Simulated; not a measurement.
**MoSeS (2H monolayer (Janus)): a many-body input that goes wrong, and its mend**

A first try at the G0W0 gap of MoSeS (2H monolayer (Janus)), what the program said, and an input that works.

Calculated with an electronic-structure code; G0W0 on PBE, plane waves, PAW.

### Step 1. The structure

The cell holds 3 atoms: 1 Mo, 1 S and 1 Se. Its edges and angles: a = 3.252 Å, b = 3.252 Å, c = 29.700 Å, α = 90.0°, β = 90.0°, γ = 120.0°. Vacuum lies along c.

The structure was relaxed with PBE. The runs that relaxed it are not among those shown. The default PAW set here is soft_2. Its files were made with PBE. The Coulomb interaction is cut off across the vacuum.

### Step 2. First try

input.yaml reads:

```yaml
crystal:
  lattice:
    - [3.2516375211, 0.0, 0.0]
    - [-1.6258187606, 2.8160006972, 0.0]
    - [0.0, 0.0, 29.7]
  atoms:
    - { symbol: Mo, position: [0.3333333333, 0.6666666667, 0.5029600237] }
    - { symbol: S, position: [0.6666666667, 0.3333333333, 0.5543890732] }
    - { symbol: Se, position: [0.6666666667, 0.3333333333, 0.4456109268] }
  periodic: [true, true, false]
kpoints:
  mp_grid: { grid: [6, 6, 1] }
hamiltonian:
  xc: pbe
scf:
  occupations: { method: fixed }
gw:
  n_empty_bands: 287
  ecut_chi: 2
  qp_bands: [v2, c2]
  qp_kpoints: band_edges
  screening: { model: contour_deformation }
```

The run is started by

```console
$ dft run input.yaml --threads 3 --pin off --max-ram 92160MiB --backend cuda --events-out ev --progress --plain --runs-dir out --devices 1 --max-vram 13GiB
```

Numbers of over 12 decimals in the logs are rounded to 6 here.

What it wrote:

```text
GPUs: using 1 of 1 available (devices: 1).
Engine: dft, x86_64-unknown-linux-gnu
Pseudopotentials: kind: paw
Pseudopotential: Mo, paw, valence charge 14, recommended cutoff 420 eV (normal), Mo.paw
Pseudopotential: S, paw, valence charge 6, recommended cutoff 420 eV (normal), S.paw
Pseudopotential: Se, paw, valence charge 16, recommended cutoff 420 eV (normal), Se.paw
Functional definition: PBE
  parameter kappa = 0.804
  parameter beta = 0.066725
  exchange = pbe_x(kappa = kappa, mu = beta*pi^2/3)
  correlation = pbe_c(beta = beta)
device memory: the entry about to start is reckoned to put 2.3 GiB on a device that reports 54.2 GiB free (of which the cap on the GPU budget leaves the run 13.0 GiB)
GPU FFT provider: cuFFT
GPU libraries: cuBLAS 13.8.2, cuFFT 12.4.0, cuSOLVER 12.3.4
Crystal: 3 atoms, lattice volume = 271.951 Å³
Basis set: ecut = 420 eV, 5427 PW (Γ)
Bands: 22, of which v1, the nominal top of the filled ones, is band 18 counted from 1 (17 counted from 0)
Symmetry: 6 space group operations
Space group: P3m1 (ITA 156), of the structure as read, at distance tolerance 6.5e-5 Å
k-points: 7 of 36 (time reversal used)
Non-local potential: Mo, projectors of the file, l = 0: 3, l = 1: 2, l = 2: 2, l = 3: 1
Non-local potential: S, projectors of the file, l = 0: 2, l = 1: 2, l = 2: 2
Non-local potential: Se, projectors of the file, l = 0: 2, l = 1: 2, l = 2: 3, l = 3: 1
PAW form: soft (Blöchl's): semilocal exchange-correlation on the pseudo side does not see the compensation charge
PAW one-centre angular grid: Mo, 590 points (default); XC on 64 Gauss nodes
PAW one-centre angular grid: S, 110 points (default); XC on 64 Gauss nodes
PAW one-centre angular grid: Se, 590 points (default); XC on 64 Gauss nodes
Initial density: superposition of atomic densities (neutral atoms: chi_scale 0, normalization atom), corrected by the library's trained network
Initial wavefunctions: pseudopotential atomic-orbital guess
GPU buffer pool allocated for 115200 grid points (all kernels)
GPU transforms: local potential and band sums: pruned to the plane-wave sphere, on 24×24×200
Functional: x = pbe(κ = 0.804, μ = 0.219515), c = pbe(β = 0.066725)
SCF iter   1: F=—  HF=-11329.494871 eV  |F-HF|=—  |Δ(HF+E_count)|=         —  Δρ=2.94e-3  dr2=1.43e-1  ethr=1.77e-3  ⟨swp⟩=7.0  Hψ=810  notcnv=0  defer=13
preconditioner: auto → Resta (q_TF=auto, 1.948 Å⁻¹)  ε∞=2.5  [insulator: Δε(μ)=1.514 eV  Ē_g=7.811 eV  n_scr=18 (ndim 8)  ℏωp=9.6 eV  f_vac=0.763  ε∞_Penn≈2.5  vacuum switching on, ρ_ref=4.4e-3 e/Å³]
SCF iter   2: F=—  HF=-11329.520762 eV  |F-HF|=—  |Δ(HF+E_count)|=   2.59e-2  Δρ=3.69e-3  dr2=3.64e-1  ethr=3.97e-4  ⟨swp⟩=4.3  Hψ=339  notcnv=0  defer=14  recentre
SCF iter   3: F=—  HF=-11329.489554 eV  |F-HF|=—  |Δ(HF+E_count)|=   3.12e-2  Δρ=1.48e-3  dr2=4.20e-3  ethr=3.97e-4  ⟨swp⟩=3.3  Hψ=215  notcnv=0  defer=14
SCF iter   4: F=—  HF=-11329.493465 eV  |F-HF|=—  |Δ(HF+E_count)|=   3.91e-3  Δρ=5.86e-4  dr2=2.33e-3  ethr=1.17e-5  ⟨swp⟩=3.7  Hψ=371  notcnv=0  defer=14
SCF iter   5: F=—  HF=-11329.493289 eV  |F-HF|=—  |Δ(HF+E_count)|=   1.75e-4  Δρ=1.90e-4  dr2=3.78e-4  ethr=6.47e-6  ⟨swp⟩=2.9  Hψ=216  notcnv=0  defer=14
SCF iter   6: F=—  HF=-11329.493241 eV  |F-HF|=—  |Δ(HF+E_count)|=   4.89e-5  Δρ=1.08e-4  dr2=5.92e-5  ethr=1.05e-6  ⟨swp⟩=2.3  Hψ=231  notcnv=0  defer=14
SCF iter   7: F=—  HF=-11329.493237 eV  |F-HF|=—  |Δ(HF+E_count)|=   3.23e-6  Δρ=3.04e-5  dr2=8.98e-6  ethr=1.64e-7  ⟨swp⟩=2.9  Hψ=313  notcnv=0  defer=13
SCF iter   8: F=—  HF=-11329.493235 eV  |F-HF|=—  |Δ(HF+E_count)|=   2.17e-6  Δρ=7.77e-6  dr2=2.95e-7  ethr=2.49e-8  ⟨swp⟩=3.0  Hψ=322  notcnv=0  defer=13
SCF iter   9: F=-11329.493235 eV  HF=-11329.493235 eV  |F-HF|=7.53e-8  |Δ(HF+E_count)|=   1.39e-7  Δρ=3.22e-6  dr2=5.50e-8  ethr=2.78e-10  ⟨swp⟩=11.1  Hψ=862  notcnv=0
SCF 1 converged in 9 iterations: F = -11329.493235 eV  dr2 = 5.50e-8
[...]
NSCF: frozen V_eff on 7 k-points
G₀W₀ screening: q 1/7
[... further progress lines ...]
SCF converged after 9 iterations
Free energy (F): -11329.493235 eV
Harris-Foulkes:  -11329.493235 eV  (|F-HF|=7.53e-8)
Internal energy: -11329.493235 eV  (E = F + TS)
E sigma→0 (E₀):  -11329.493235 eV
Fermi energy:    -5.642072 eV
--- Per-component energies (eV) ---
  E_band       = -1096.952583
  E_kinetic    = 666.489764
  E_local      = -79535.529791  (includes V_loc(G=0)·N_el)
  E_nonlocal   = -424.523512
  E_hartree    = 39270.736403
  E_xc         = -385.131753
  E_vxc        = -415.072881  (∫ρ·V_xc dr)
  E_paw        = -5712.748466  (= ΣΔE_a)
  E_vpaw       = 70.196423  (= ΣTr[D̂ρ^β])
  E_aug_tail   = -0.000558  (compensation charges beyond the density's cutoff)
  E_ewald      = 34791.214679
  E_smearing   = -0.000000  (= −TS)
  E_closure    = 0.000000  (closes the sum)
  Σ components = -11329.493235   (vs F -11329.493235, Δ=0.00e0)
--- Band table (eV; the first three rows and the last of 7) ---
  k-point 0: bands = [... 14 lower, -7.5295, -6.8453, -6.8453, -5.6421, -2.8445, -2.8445, -2.5204, -2.5204]
  k-point 1: bands = [... 14 lower, -7.8895, -7.2053, -6.7722, -5.8845, -3.5226, -3.0863, -3.0002, -2.2893]
  k-point 2: bands = [... 14 lower, -8.3173, -7.3117, -6.7585, -6.5294, -3.5672, -3.5266, -2.3956, -1.6627]
  k-point 6: bands = [... 14 lower, -9.0937, -8.5162, -7.7322, -5.6560, -4.0929, -2.8046, -2.3456, -1.0589]
--- G₀W₀: contour deformation, 7 samples at zero and on the imaginary axis and 2 off it, 36 q-points, 287 empty bands' worth ---
  eigenvalues of the whole cell's RPA ε∞ on this k-mesh (on a slab, of 1 + 4πα/V) = 1.1786, 4.4918, 4.4918; static W/v taken at q = 0 is 0.425078
  gw.qp_kpoints: band_edges: 7 of 7 stored k-points solved, in 1 pass; an edge of the gap read off the rows below is read off those points alone
  `?` marks the rows in doubt; gw_qp.tsv's column doubts and the gw_qp event give each row's grounds
    ik  band        ε_KS         Σx   Σc(E_QP)       V_xc       Z   E_QP_lin       E_QP  E_QP is
     0    17     -6.8453   -20.0847     1.7298   -18.7481  0.8205    -6.4562    -6.4521  root
     0    18     -5.6421   -18.4710     1.5632   -17.5386  0.8174    -5.0208    -5.0113  root
     0    19     -2.8445   -13.7900    -2.5452   -18.4322  0.8177    -0.6091    -0.7475  root ?
     0    20     -2.8445   -13.7900    -2.5452   -18.4322  0.8177    -0.6091    -0.7475  root ?
     1    17     -6.7722   -17.8530     1.9020   -15.6104  0.8220    -7.1166    -7.1129  root
     1    18     -5.8845   -18.9870     1.6688   -17.8479  0.8167    -5.3620    -5.3548  root
     1    19     -3.5226   -13.2703    -2.4117   -17.5787  0.8196    -1.5499    -1.6258  root
     1    20     -3.0863   -13.6807    -2.5686   -18.4685  0.8208    -0.7219    -0.8670  root ?
     2    17     -6.7585   -19.2189     1.9256   -17.2703  0.8178    -6.7815    -6.7815  root
     2    18     -6.5294   -18.6092     1.8256   -17.1986  0.8101    -6.1194    -6.1144  root
     2    19     -3.5672   -14.1059    -2.6310   -18.7502  0.8153    -1.4353    -1.5539  root ?
     2    20     -3.5266   -15.2982    -2.5162   -19.9632  0.8176    -1.2389    -1.3778  root ?
     3    17     -6.4079   -18.4786     1.8603   -16.4418  0.8227    -6.5854    -6.5844  root
     3    18     -6.2569   -17.8449     1.6913   -16.4209  0.8189    -5.9915    -5.9895  root
     3    19     -3.5775   -16.5059    -2.6817   -21.6194  0.8168    -0.9251    -1.1457  root ?
     3    20     -3.1581   -15.5553    -2.8988   -20.8175  0.8064    -0.6491    -0.7947  root ?
     4    17     -6.7963   -18.5335     1.9465   -16.3439  0.8196    -7.0413    -7.0394  root
     4    18     -6.2368   -19.3069     1.8220   -17.8548  0.8146    -5.8707    -5.8669  root
     4    19     -3.9138   -13.5086    -2.3704   -17.7251  0.8221    -1.9504    -2.0677  root ?
     4    20     -3.3466   -14.7997    -2.6970   -19.6552  0.8146    -1.0286    -1.1880  root ?
     5    17     -7.3423   -18.8193     2.1649   -16.1269  0.8146    -7.8814    -7.8697  root
     5    18     -6.0499   -19.0020     1.6402   -18.0308  0.8160    -5.3922    -5.3811  root
     5    19     -3.6290   -15.3370    -2.4963   -19.9307  0.8156    -1.4110    -1.5317  root ?
     5    20     -3.1014   -15.5601    -2.8474   -20.8523  0.8107    -0.4973    -0.6566  root ?
     6    17     -7.7322   -19.6406     2.2784   -16.8200  0.8060    -8.2858    -8.2744  root
     6    18     -5.6560   -19.0988     1.4135   -18.7028  0.8186    -4.6606    -4.6385  root
     6    19     -4.0929   -16.0004    -2.2908   -20.3757  0.8206    -1.8768    -2.0084  root ?
     6    20     -2.8046   -12.9855    -2.6762   -17.9358  0.8215    -0.3706    -0.5305  root ?
```

It took 16 s on 1 × NVIDIA H100 80GB HBM3 (shared by 6 runs) with 3 threads of AMD EPYC 7R13 (Zen 3), shared host; peak memory 1.4 GiB.

Reading the cycles: dr2 is the Hartree energy of the density residual (eV), the measure of convergence; HF is the Harris–Foulkes estimate of the energy, which meets the free energy F at convergence.

**Diagnosis.**

The run ended normally, though the input holds a fault or crude settings.

The fault: screening cutoff of a few eV. Such a cutoff keeps only a few plane waves in the dielectric matrix, so local fields and the Coulomb hole are lost.

It printed a gap of 2.57 eV, which is an artefact of the settings.

### Step 3. A better input

G0W0 replaces the xc potential by the self-energy, built once from these orbitals. Only a window of levels is corrected, while the sums run over the empty bands that the input names.

input.yaml: that of step 2 with these lines changed.

```diff
@@ -17,4 +17,4 @@
 gw:
-  n_empty_bands: 287
-  ecut_chi: 2
+  n_empty_bands: 331
+  ecut_chi: 66.0
   qp_bands: [v2, c2]
```

What it wrote:

```text
GPUs: using 1 of 1 available (devices: 1).
[...]
GPU FFT provider: cuFFT
GPU libraries: cuBLAS 13.8.2, cuFFT 12.4.0, cuSOLVER 12.3.4
Crystal: 3 atoms, lattice volume = 271.951 Å³
Basis set: ecut = 420 eV, 5427 PW (Γ)
Bands: 22, of which v1, the nominal top of the filled ones, is band 18 counted from 1 (17 counted from 0)
[... 1 set-up line as in the run before ...]
[...]
k-points: 7 of 36 (time reversal used)
[...]
GPU buffer pool allocated for 115200 grid points (all kernels)
[...]
SCF iter   1: F=—  HF=-11329.494871 eV  |F-HF|=—  |Δ(HF+E_count)|=         —  Δρ=2.94e-3  dr2=1.43e-1  ethr=1.77e-3  ⟨swp⟩=7.0  Hψ=810  notcnv=0  defer=13
[...]
SCF iter   9: F=-11329.493235 eV  HF=-11329.493235 eV  |F-HF|=7.53e-8  |Δ(HF+E_count)|=   1.39e-7  Δρ=3.22e-6  dr2=5.50e-8  ethr=2.78e-10  ⟨swp⟩=11.1  Hψ=862  notcnv=0
SCF 1 converged in 9 iterations: F = -11329.493235 eV  dr2 = 5.50e-8
[...]
0    17     -6.8453   -20.0847     1.3725   -18.7481  0.7116    -6.8094    -6.8093  root
     0    18     -5.6421   -18.4710     0.9255   -17.5386  0.7102    -5.6490    -5.6490  root
     0    19     -2.8445   -13.7900    -3.9063   -18.4322  0.7093    -2.0856    -2.1086  root
     0    20     -2.8445   -13.7900    -3.9063   -18.4322  0.7093    -2.0856    -2.1086  root
     1    17     -6.7722   -17.8530     1.9493   -15.6104  0.7201    -7.0685    -7.0656  root
     1    18     -5.8845   -18.9870     1.1422   -17.8479  0.7069    -5.8814    -5.8814  root
     1    19     -3.5226   -13.2703    -3.6590   -17.5787  0.7185    -2.8571    -2.8731  root
     1    20     -3.0863   -13.6807    -4.0391   -18.4685  0.7146    -2.3144    -2.3376  root
[...]
6    17     -7.7322   -19.6406     2.6325   -16.8200  0.6807    -7.9217    -7.9203  root
     6    18     -5.6560   -19.0988     0.4956   -18.7028  0.7111    -5.5566    -5.5564  root
     6    19     -4.0929   -16.0004    -3.5896   -20.3757  0.7064    -3.2855    -3.3073  root
     6    20     -2.8046   -12.9855    -4.2194   -17.9358  0.7129    -2.0503    -2.0737  root
[key lines of the parts left out:]
SCF converged after 9 iterations
Free energy (F): -11329.493235 eV
Fermi energy:    -5.642072 eV
```

Elapsed: 23 s, on 1 × NVIDIA H100 80GB HBM3 (shared by 6 runs) with 3 threads; peak memory 1.5 GiB; 19 s of CPU time.

This step gave:

- bands summed: 349
- plane waves in the screening matrix: 327
- q-points in the mesh: 36
- G0W0 gap on the mesh: 2.249 eV
- k of the valence top: 0.3333, 0.3333, 0
- k of the conduction bottom: 0.3333, 0.3333, 0
- starting gap on the mesh: 1.549 eV
- Z at the valence top: 0.7111
- Z at the conduction bottom: 0.7064
- least direct G0W0 gap on the computed points: 2.249 eV

The gap on the mesh goes from 1.55 eV to 2.25 eV, a correction of +0.70 eV. Between the two edge states, bare exchange in place of the xc potential would open the gap by 4.77 eV, and correlation takes back 4.09 eV.

### Step 4. What came out

| Quantity | Value |
| --- | --- |
| first try | converged after 16 s |
| better run | G0W0 gap on the mesh 2.25 eV (6×6×1 mesh, 331 empty bands, screening to 66 eV) |

The second run differs in: empty bands and screening cutoff (eV). Bands and cutoff are finite, so the gap is not at the basis limit. The miss can reach some tenths of an eV and take either sign; the mesh is an error of its own. The mesh in the plane is coarse for a sheet; gap and any exciton binding can still move on denser ones. The many-body steps are scalar-relativistic: spin-orbit coupling is not in them.

[Paths, hosts, dates, memory and timing lines, banners, echoed tables and standing remarks are left out of the program output.]

[Logs are printed without paths, hosts, clocks, repeated set-up lines and the standing remarks that a program may print on its own settings, such as how far it seeks lower states.]

[Runs of the session that timed out or met a known fault of the program may be left out.]

[Cells called generated may have been cut or substituted from an entry of the Crystallography Open Database or the Materials Project.]

[Hosts, paths, dates, database ids (printed as entryN), source tags and the programs' standing remarks are cut or masked in the printed files.]
